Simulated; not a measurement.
The electronic bands computed for Ta wire along [111], 14 atoms a period.

Level of theory: DFT PBE, plane waves, PAW; bands of a perfect wire; PAW set soft_1. Run with cutoff 420 eV, 1×1×29 k-mesh, Fermi-Dirac occupations, smearing width 0.05 eV, PAW set soft 1. The program's warnings: xc potential rough in thin density. Spin-orbit coupling is left out.

Electronic bands along the path, in eV, zero at the Fermi level; # counts the bands kept:

```csv
point,#33,#34,#35,#36,#37,#38,#39,#40
Γ,-0.42,-0.42,-0.27,-0.16,-0.10,0.00,0.19,0.21
halfway,-0.30,-0.23,-0.13,-0.12,0.03,0.04,0.20,0.32
Z,0.13,0.58,0.64,0.68,0.81,1.02,1.15,1.36
```

Describe the result.

Of the bands kept, 7 cross the Fermi level on this path. An even count of 182 valence electrons could fill 91 bands, but bands overlap in energy here, so the system is a metal.

The run (SCF, bands and DOS, PBE, Ta, 14 atoms, k-mesh 1×1×29, cutoff 420 eV) took 89 s on 4 threads of Arm Neoverse V2, shared host.

[Logs are printed without paths, hosts, clocks, repeated set-up lines and the standing remarks that a program may print on its own settings, such as how far it seeks lower states.]

[Hosts, paths, dates, database ids (printed as entryN), source tags and the programs' standing remarks are cut or masked in the printed files.]
